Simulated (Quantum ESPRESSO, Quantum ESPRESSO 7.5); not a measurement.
## 1T-PtSe2, 2 layers, AA stacking against a metal electrode: a series in the charge of the slab

What law, if any, do the results for 1T-PtSe2, 2 layers, AA stacking against a metal electrode follow against the charge of the slab?

Main program and level: Quantum ESPRESSO 7.5; plane-wave DFT, PBE, GBRV ultrasoft pseudopotentials (geometry by pw.x at PBE-D3(BJ), GBRV ultrasoft).

**1. Set-up**

The cell holds 6 atoms: 4 Se and 2 Pt. Its edges and angles: a = 3.750 Å, b = 3.750 Å, c = 23.735 Å, α = 90.0°, β = 90.0°, γ = 120.0°. It derives from PtSe2. Vacuum lies along c.

Set-up: The slab is relaxed neutral under PBE-D3(BJ), then held. ESM with bc3: vacuum below and a metal electrode about 6 Å above the top atoms. Fermi-Dirac smearing of 0.004 Ry and a dense mesh. Charges are set per cell from the starting area.

Members 2, 3, 4.5, 6, 7 and 8 took the same steps and show in the table alone.

**2. Variable-cell relaxation of the reference**

What the set-up leaves free in this member is relaxed.

Contents of ref.relax.in:

```
&control
  prefix = 'ref.relax'
  outdir = './out'
  pseudo_dir = './pseudo'
  nstep = 80
  forc_conv_thr = 0.0004
  calculation = 'vc-relax'
  etot_conv_thr = 1e-06
/
&system
  ibrav = 0
  nat = 6
  ntyp = 2
  ecutwfc = 50
  ecutrho = 250
  vdw_corr = 'grimme-d3'
  dftd3_version = 4
  occupations = 'smearing'
  smearing = 'fd'
  degauss = 0.004
/
&electrons
  conv_thr = 1e-09
  mixing_beta = 0.4
  electron_maxstep = 120
  mixing_mode = 'plain'
/
&ions
/
&cell
  cell_dofree = '2Dxy'
  press_conv_thr = 0.3
/
ATOMIC_SPECIES
  Se  78.9710  se_pbe_v1.uspp.F.UPF
  Pt  195.0840  pt_pbe_v1.4.uspp.F.UPF
CELL_PARAMETERS angstrom
  3.75000000000000 0.00000000000000 0.00000000000000
  -1.87500000000000 3.24759526419164 0.00000000000000
  0.00000000000000 0.00000000000000 23.73543559098793
ATOMIC_POSITIONS crystal
  Se  0.666666666700 0.333333333300 0.337048796485
  Pt  0.000000000000 0.000000000000 0.384819518594
  Se  0.333333333300 0.666666666700 0.432590240703
  Se  0.666666666700 0.333333333300 0.567409759297
  Pt  0.000000000000 0.000000000000 0.615180481406
  Se  0.333333333300 0.666666666700 0.662951203515
K_POINTS automatic
  12 12 1 0 0 0
```

On the command line:

```console
$ OMP_NUM_THREADS=1 mpirun -n 4 pw.x -nk 4 -in ref.relax.in > ref.relax.out
```

The log of the run:

```text
Program PWSCF v.7.5 starts
[citation notice left out]

     Parallel version (MPI & OpenMP), running on       4 processor cores
     Number of MPI processes:                 4
     Threads/MPI process:                     1

     MPI processes distributed on     1 nodes
[...]
Current dimensions of program PWSCF are:
     Max number of different atomic species (ntypx) = 10
     Max number of k-points (npk) =  40000
     Max angular momentum in pseudopotentials (lmaxx) =  4
     Message from routine setup:
     using ibrav=0 with symmetry is DISCOURAGED, use correct ibrav instead

     K-points division:     npool     =       4
     Subspace diagonalization in iterative solution of the eigenvalue problem:
     a serial algorithm will be used

     G-vector sticks info
     --------------------
     sticks:   dense  smooth     PW     G-vecs:    dense   smooth      PW
     Sum         859     685    199               130119    93129   14839

     Using Slab Decomposition

     bravais-lattice index     =            0
     lattice parameter (alat)  =       7.0865  a.u.
     unit-cell volume          =    1950.6842 (a.u.)^3
     number of atoms/cell      =            6
     number of atomic types    =            2
     number of electrons       =        56.00
     number of Kohn-Sham states=           34
     kinetic-energy cutoff     =      50.0000  Ry
     charge density cutoff     =     250.0000  Ry
     scf convergence threshold =      1.0E-09
     mixing beta               =       0.4000
     number of iterations used =            8  plain     mixing
     energy convergence thresh.=      1.0E-06
     force convergence thresh. =      4.0E-04
     press convergence thresh. =      3.0E-01
     Exchange-correlation=  SLA  PW   PBX  PBC
                           (   1   4   3   4   0   0   0)
     nstep                     =           80

     celldm(1)=   7.086473  celldm(2)=   0.000000  celldm(3)=   0.000000
     celldm(4)=   0.000000  celldm(5)=   0.000000  celldm(6)=   0.000000

     crystal axes: (cart. coord. in units of alat)
               a(1) = (   1.000000   0.000000   0.000000 )
               a(2) = (  -0.500000   0.866025   0.000000 )
               a(3) = (   0.000000   0.000000   6.329449 )

     reciprocal axes: (cart. coord. in units 2 pi/alat)
               b(1) = (  1.000000  0.577350 -0.000000 )
               b(2) = (  0.000000  1.154701  0.000000 )
               b(3) = (  0.000000 -0.000000  0.157992 )

     PseudoPot. # 1 for Se read from file:
     ./pseudo/se_pbe_v1.uspp.F.UPF
     Pseudo is Ultrasoft + core correction, Zval =  6.0
     Generated by new atomic code, or converted to UPF format
     Using radial grid of  877 points,  6 beta functions with:
                l(1) =   0
                l(2) =   0
                l(3) =   1
                l(4) =   1
                l(5) =   2
                l(6) =   2
     Q(r) pseudized with  8 coefficients,  rinner =    1.300   1.300   1.300
                                                       1.300   1.300

     PseudoPot. # 2 for Pt read from file:
     ./pseudo/pt_pbe_v1.4.uspp.F.UPF
     Pseudo is Ultrasoft + core correction, Zval = 16.0
     Generated by new atomic code, or converted to UPF format
     Using radial grid of  985 points,  6 beta functions with:
                l(1) =   0
                l(2) =   0
                l(3) =   1
                l(4) =   1
                l(5) =   2
                l(6) =   2
     Q(r) pseudized with  8 coefficients,  rinner =    1.300   1.300   1.300
                                                       1.300   1.300

     atomic species   valence    mass     pseudopotential
     Se                6.00    78.97100     Se( 1.00)
     Pt               16.00   195.08400     Pt( 1.00)

     12 Sym. Ops., with inversion, found

   Cartesian axes

     site n.     atom                  positions (alat units)
         1        Se     tau(   1) = (   0.5000000   0.2886751   2.1333333  )
         2        Pt     tau(   2) = (   0.0000000   0.0000000   2.4356957  )
         3        Se     tau(   3) = (  -0.0000000   0.5773503   2.7380581  )
         4        Se     tau(   4) = (   0.5000000   0.2886751   3.5913914  )
         5        Pt     tau(   5) = (   0.0000000   0.0000000   3.8937538  )
         6        Se     tau(   6) = (  -0.0000000   0.5773503   4.1961162  )

     --------------------------------------------
     DFT-D3 Dispersion Correction (3-body terms):
     --------------------------------------------
       Reference C6 values for interpolation:

         atom   Coordination number   C6
         Se         0.000           427.35
         Se         0.990           427.57
         Se         1.981           421.05
         Pt         0.000           782.29
         Pt         1.919           692.72
         Pt         6.667           673.75

       Values used:

         atom   Coordination number  R0_AB[au]  C6      C8
         Se         3.897            3.332    421.05  29958.36
         Pt         6.070            3.168    673.75  70061.90
         Se         3.969            3.332    421.05  29958.36
         Se         3.969            3.332    421.05  29958.36
         Pt         6.070            3.168    673.75  70061.90
         Se         3.897            3.332    421.05  29958.36

         Molecular C6 ( Ry / a.u.^6 ) =     17931.24

     number of k points=    19  Fermi-Dirac smearing, width (Ry)=  0.0040
                       cart. coord. in units 2pi/alat
        k(    1) = (   0.0000000   0.0000000   0.0000000), wk =   0.0138889
        k(    2) = (   0.0000000   0.0962250   0.0000000), wk =   0.0833333
        k(    3) = (   0.0000000   0.1924501   0.0000000), wk =   0.0833333
        k(    4) = (   0.0000000   0.2886751   0.0000000), wk =   0.0833333
        k(    5) = (   0.0000000   0.3849002   0.0000000), wk =   0.0833333
        k(    6) = (   0.0000000   0.4811252   0.0000000), wk =   0.0833333
        k(    7) = (   0.0000000  -0.5773503   0.0000000), wk =   0.0416667
        k(    8) = (   0.0833333   0.1443376   0.0000000), wk =   0.0833333
        k(    9) = (   0.0833333   0.2405626   0.0000000), wk =   0.1666667
        k(   10) = (   0.0833333   0.3367877   0.0000000), wk =   0.1666667
[...]
k(   19) = (   0.3333333   0.5773503   0.0000000), wk =   0.0277778

     Dense  grid:   130119 G-vectors     FFT dimensions: (  36,  36, 225)

     Smooth grid:    93129 G-vectors     FFT dimensions: (  32,  32, 216)

     Estimated max dynamical RAM per process >     238.85 MB

[...]
iteration #  9     ecut=    50.00 Ry     beta= 0.40
[...]
negative rho (up, down):  3.512E-01 0.000E+00

[...]
End of self-consistent calculation

[...]
the Fermi energy is     1.6504 ev

!    total energy              =    -596.11766885 Ry
     estimated scf accuracy    <          3.8E-10 Ry
     smearing contrib. (-TS)   =      -0.00003536 Ry
     internal energy E=F+TS    =    -596.11763349 Ry

     The total energy is F=E-TS. E is the sum of the following terms:
     one-electron contribution =   -2422.81217842 Ry
     hartree contribution      =    1222.99499990 Ry
     xc contribution           =    -232.53226807 Ry
     ewald contribution        =     836.38063256 Ry
     DFT-D3 Dispersion         =      -0.14881946 Ry

     convergence has been achieved in   9 iterations

     negative rho (up, down):  3.512E-01 0.000E+00

     Forces acting on atoms (cartesian axes, Ry/au):

     atom    1 type  1   force =     0.00000000    0.00000000   -0.02046023
     atom    2 type  2   force =     0.00000000    0.00000000    0.00277027
     atom    3 type  1   force =     0.00000000    0.00000000    0.02465758
     atom    4 type  1   force =     0.00000000    0.00000000   -0.02465758
     atom    5 type  2   force =    -0.00000000    0.00000000   -0.00277027
     atom    6 type  1   force =    -0.00000000   -0.00000000    0.02046023

     Total force =     0.045482     Total SCF correction =     0.000135

     Computing stress (Cartesian axis) and pressure

     negative rho (up, down):  3.512E-01 0.000E+00
          total   stress  (Ry/bohr**3)                   (kbar)     P=       -0.10
  -0.00003421   0.00000000  -0.00000000           -5.03        0.00       -0.00
   0.00000000  -0.00003421  -0.00000000            0.00       -5.03       -0.00
  -0.00000000  -0.00000000   0.00006648           -0.00       -0.00        9.78

     Energy error            =      1.4E-02 Ry
     Gradient error          =      2.5E-02 Ry/Bohr
     Cell gradient error     =      5.0E+00 kbar

     number of scf cycles    =   3
     number of bfgs steps    =   2

     enthalpy           old  =    -596.1038871242 Ry
     enthalpy           new  =    -596.1176688467 Ry

     CASE: enthalpy          _new < enthalpy          _old

     new trust radius        =       0.0680186027 bohr
     new conv_thr            =       0.0000000006 Ry

     new unit-cell volume =   2003.25686 a.u.^3 (   296.85204 Ang^3 )
     density =      3.94953 g/cm^3

CELL_PARAMETERS (angstrom)
   3.800196908  -0.000000000   0.000000000
  -1.900098454   3.291067061   0.000000000
   0.000000000   0.000000000  23.735435591

ATOMIC_POSITIONS (crystal)
Se               0.6666666667        0.3333333333        0.3319330563
Pt               0.0000000000        0.0000000000        0.3852593010
Se               0.3333333333        0.6666666667        0.4380171369
Se               0.6666666667        0.3333333333        0.5619828631
Pt              -0.0000000000       -0.0000000000        0.6147406990
Se               0.3333333333        0.6666666667        0.6680669437

[...]
NEW-OLD atomic charge density approx. for the potential
     New effective cutoffs (rho, wfc):  249.47   49.97

     negative rho (up, down):  3.502E-01 0.000E+00

     total cpu time spent up to now is      164.6 secs

     per-process dynamical memory:   165.6 Mb

[...]
!    total energy              =    -596.12139399 Ry
[...]
Total force =     0.015247     Total SCF correction =     0.000023
[...]
number of bfgs steps    =   3
[...]
new trust radius        =       0.0427888549 bohr
[...]
!    total energy              =    -596.12313187 Ry
[...]
Total force =     0.005565     Total SCF correction =     0.000023
[...]
number of bfgs steps    =   4
[...]
new trust radius        =       0.0470677404 bohr
[...]
!    total energy              =    -596.12513603 Ry
[...]
Total force =     0.008926     Total SCF correction =     0.000023
[...]
number of bfgs steps    =   5
[...]
new trust radius        =       0.0706016106 bohr
[...]
!    total energy              =    -596.12967455 Ry
[...]
Total force =     0.013591     Total SCF correction =     0.000024
[...]
number of bfgs steps    =  17
[...]
new trust radius        =       0.1661955766 bohr
[...]
Self-consistent Calculation

     iteration #  1     ecut=    50.00 Ry     beta= 0.40
     Davidson diagonalization with overlap
     c_bands:  1 eigenvalues not converged
     ethr =  1.00E-06,  avg # of iterations = 13.8

     negative rho (up, down):  3.451E-01 0.000E+00

     total cpu time spent up to now is      949.6 secs

     total energy              =    -596.10722885 Ry
     estimated scf accuracy    <       0.05358743 Ry

[...]
iteration # 11     ecut=    50.00 Ry     beta= 0.40
[...]
negative rho (up, down):  3.450E-01 0.000E+00

[...]
End of self-consistent calculation

          k = 0.0000 0.0000 0.0000 ( 11495 PWs)   bands (ev):

   -51.7789 -51.7789 -51.7789 -51.7789 -51.7026 -51.7026 -13.4373 -12.9913
   -11.5740 -10.9749  -4.6748  -4.2514  -4.2514  -4.2126  -4.2126  -3.6648
    -1.9180  -1.9180  -1.8977  -1.8977  -0.5863  -0.1658  -0.0155   0.6719
     0.6719   0.9645   0.9645   1.6369   3.6285   3.6285   4.1344   4.1344
     5.6254   5.8522

          k = 0.0000 0.0965 0.0000 ( 11513 PWs)   bands (ev):

   -51.7796 -51.7796 -51.7791 -51.7791 -51.7025 -51.7025 -13.3628 -12.9178
   -11.5665 -10.9967  -4.6493  -4.2554  -4.2086  -4.1939  -4.1632  -3.5805
    -2.0401  -1.9948  -1.9853  -1.9488  -0.6624  -0.5042  -0.0187   0.6092
     0.6726   0.8744   0.9731   1.8881   3.2015   3.4972   3.6479   4.0497
     5.8610   6.0893

          k = 0.0000 0.1930 0.0000 ( 11610 PWs)   bands (ev):

   -51.7817 -51.7817 -51.7796 -51.7796 -51.7022 -51.7022 -13.1480 -12.7075
   -11.5464 -11.0587  -4.6249  -4.2259  -4.0939  -4.0504  -4.0303  -3.4141
    -2.4712  -2.3401  -2.1244  -2.0568  -1.0730  -0.9766   0.1628   0.5724
     0.5876   0.8174   0.9182   1.5636   2.7479   3.0478   3.2687   3.8878
     6.2973   6.4332

          k = 0.0000 0.2895 0.0000 ( 11618 PWs)   bands (ev):

   -51.7845 -51.7845 -51.7803 -51.7803 -51.7018 -51.7018 -12.8213 -12.3940
   -11.5187 -11.1508  -4.6212  -4.1727  -3.9537  -3.8628  -3.7588  -3.5482
    -3.0414  -2.6738  -2.2064  -2.1110  -1.3395  -1.2319   0.0645   0.2564
     0.2948   0.5502   0.6532   1.1902   2.1493   3.1592   3.2354   3.8299
     6.2952   6.7504

          k = 0.0000 0.3860 0.0000 ( 11628 PWs)   bands (ev):

   -51.7873 -51.7873 -51.7810 -51.7810 -51.7014 -51.7014 -12.4377 -12.0421
   -11.4894 -11.2584  -4.7756  -4.4103  -3.9992  -3.8554  -3.7339  -3.4462
    -3.1046  -2.5279  -2.1108  -1.9963  -1.4576  -1.2648  -0.7116  -0.2281
    -0.1862  -0.0071   0.1679   0.9332   2.4046   3.1817   3.3419   3.9041
     6.1359   6.3082

          k = 0.0000 0.4825 0.0000 ( 11646 PWs)   bands (ev):

   -51.7893 -51.7893 -51.7815 -51.7815 -51.7011 -51.7011 -12.0896 -11.7548
   -11.4688 -11.3607  -5.1907  -4.9322  -3.8467  -3.8230  -3.6793  -3.1174
    -2.8419  -2.4049  -1.7992  -1.6809  -1.5048  -1.2291  -1.1103  -0.9631
    -0.7501  -0.4785  -0.4073   0.4887   2.8503   3.2392   3.4748   4.0067
     5.9525   6.1851

[...]
the Fermi energy is     2.0192 ev

!    total energy              =    -596.13010761 Ry
     estimated scf accuracy    <          1.4E-10 Ry
     smearing contrib. (-TS)   =      -0.00031333 Ry
     internal energy E=F+TS    =    -596.129
[key lines of the parts left out:]
convergence has been achieved in  11 iterations
```

The job ended after 21 min (4 MPI ranks of Arm Neoverse V1, shared host; peak memory 1.1 GiB; 84 min of CPU time).

Step by step (22 of 24):

```csv
step,energy less that of the first step (eV),largest force (eV/Å),volume (Å³)
1,0.0000,2.1474,289.06
2,-0.3875,1.3357,293.57
3,-0.5750,0.6340,296.58
4,-0.6257,0.2412,296.85
5,-0.6494,0.0744,295.30
6,-0.6766,0.1472,292.19
8,-0.7125,0.1125,283.59
9,-0.7136,0.0631,283.33
10,-0.7140,0.0470,283.44
11,-0.7145,0.0697,283.57
12,-0.7151,0.0861,283.68
13,-0.7162,0.1034,283.83
14,-0.7180,0.1225,284.03
15,-0.7208,0.1439,284.30
16,-0.7250,0.1681,284.67
17,-0.7309,0.1932,285.22
19,-0.7443,0.1781,287.40
20,-0.7460,0.1399,287.49
21,-0.7482,0.0584,287.32
22,-0.7488,0.0037,286.95
23,-0.7488,0.0014,286.97
24,-0.7485,0.0012,286.97
```

```csv
cell as run,before,after,change
a (Å),3.750,3.736,-0.4 %
b (Å),3.750,3.736,-0.4 %
```

The atoms that moved most (Å, along periodic axes as changes of fractional coordinates times the final cell, across vacuum about the mean position):

```csv
atom,dx,dy,dz,length
Se3,0.000,0.000,0.410,0.410
Se4,0.000,0.000,-0.410,0.410
Pt5,0.000,0.000,-0.256,0.256
Pt2,0.000,0.000,0.256,0.256
Se1,0.000,0.000,0.070,0.070
Se6,0.000,0.000,-0.070,0.070
```

The relaxed structure:

```xyz
6
Lattice="3.7364 0.0000 0.0000 -1.8682 3.2358 0.0000 0.0000 0.0000 23.7354" Properties=species:S:1:pos:R:3
Se    1.8682    1.0786    8.0705
Pt    0.0000    0.0000    9.3898
Se    0.0000    2.1572   10.6773
Se    1.8682    1.0786   13.0582
Pt    0.0000    0.0000   14.3456
Se    0.0000    2.1572   15.6650
```

 The last row is no step: it is a fresh SCF in the final cell with a new plane-wave basis, +0 meV from the row before.

This step gave:

| Property | Result |
| --- | --- |
| free energy | -8110.7675 eV |
| energy at zero smearing | -8110.7653 eV |
| Fermi energy | 2.016 eV |

[end of part 1 of 3]

[Logs are printed without paths, hosts, clocks, repeated set-up lines and the standing remarks that a program may print on its own settings, such as how far it seeks lower states.]

[Hosts, paths, dates, database ids (printed as entryN), source tags and the programs' standing remarks are cut or masked in the printed files.]

[Maps of the electrostatic potential energy from the unnamed code leave out the sawtooth potential of an applied field or a dipole correction, so their vacuum need not be flat; planar profiles and work functions include it.]
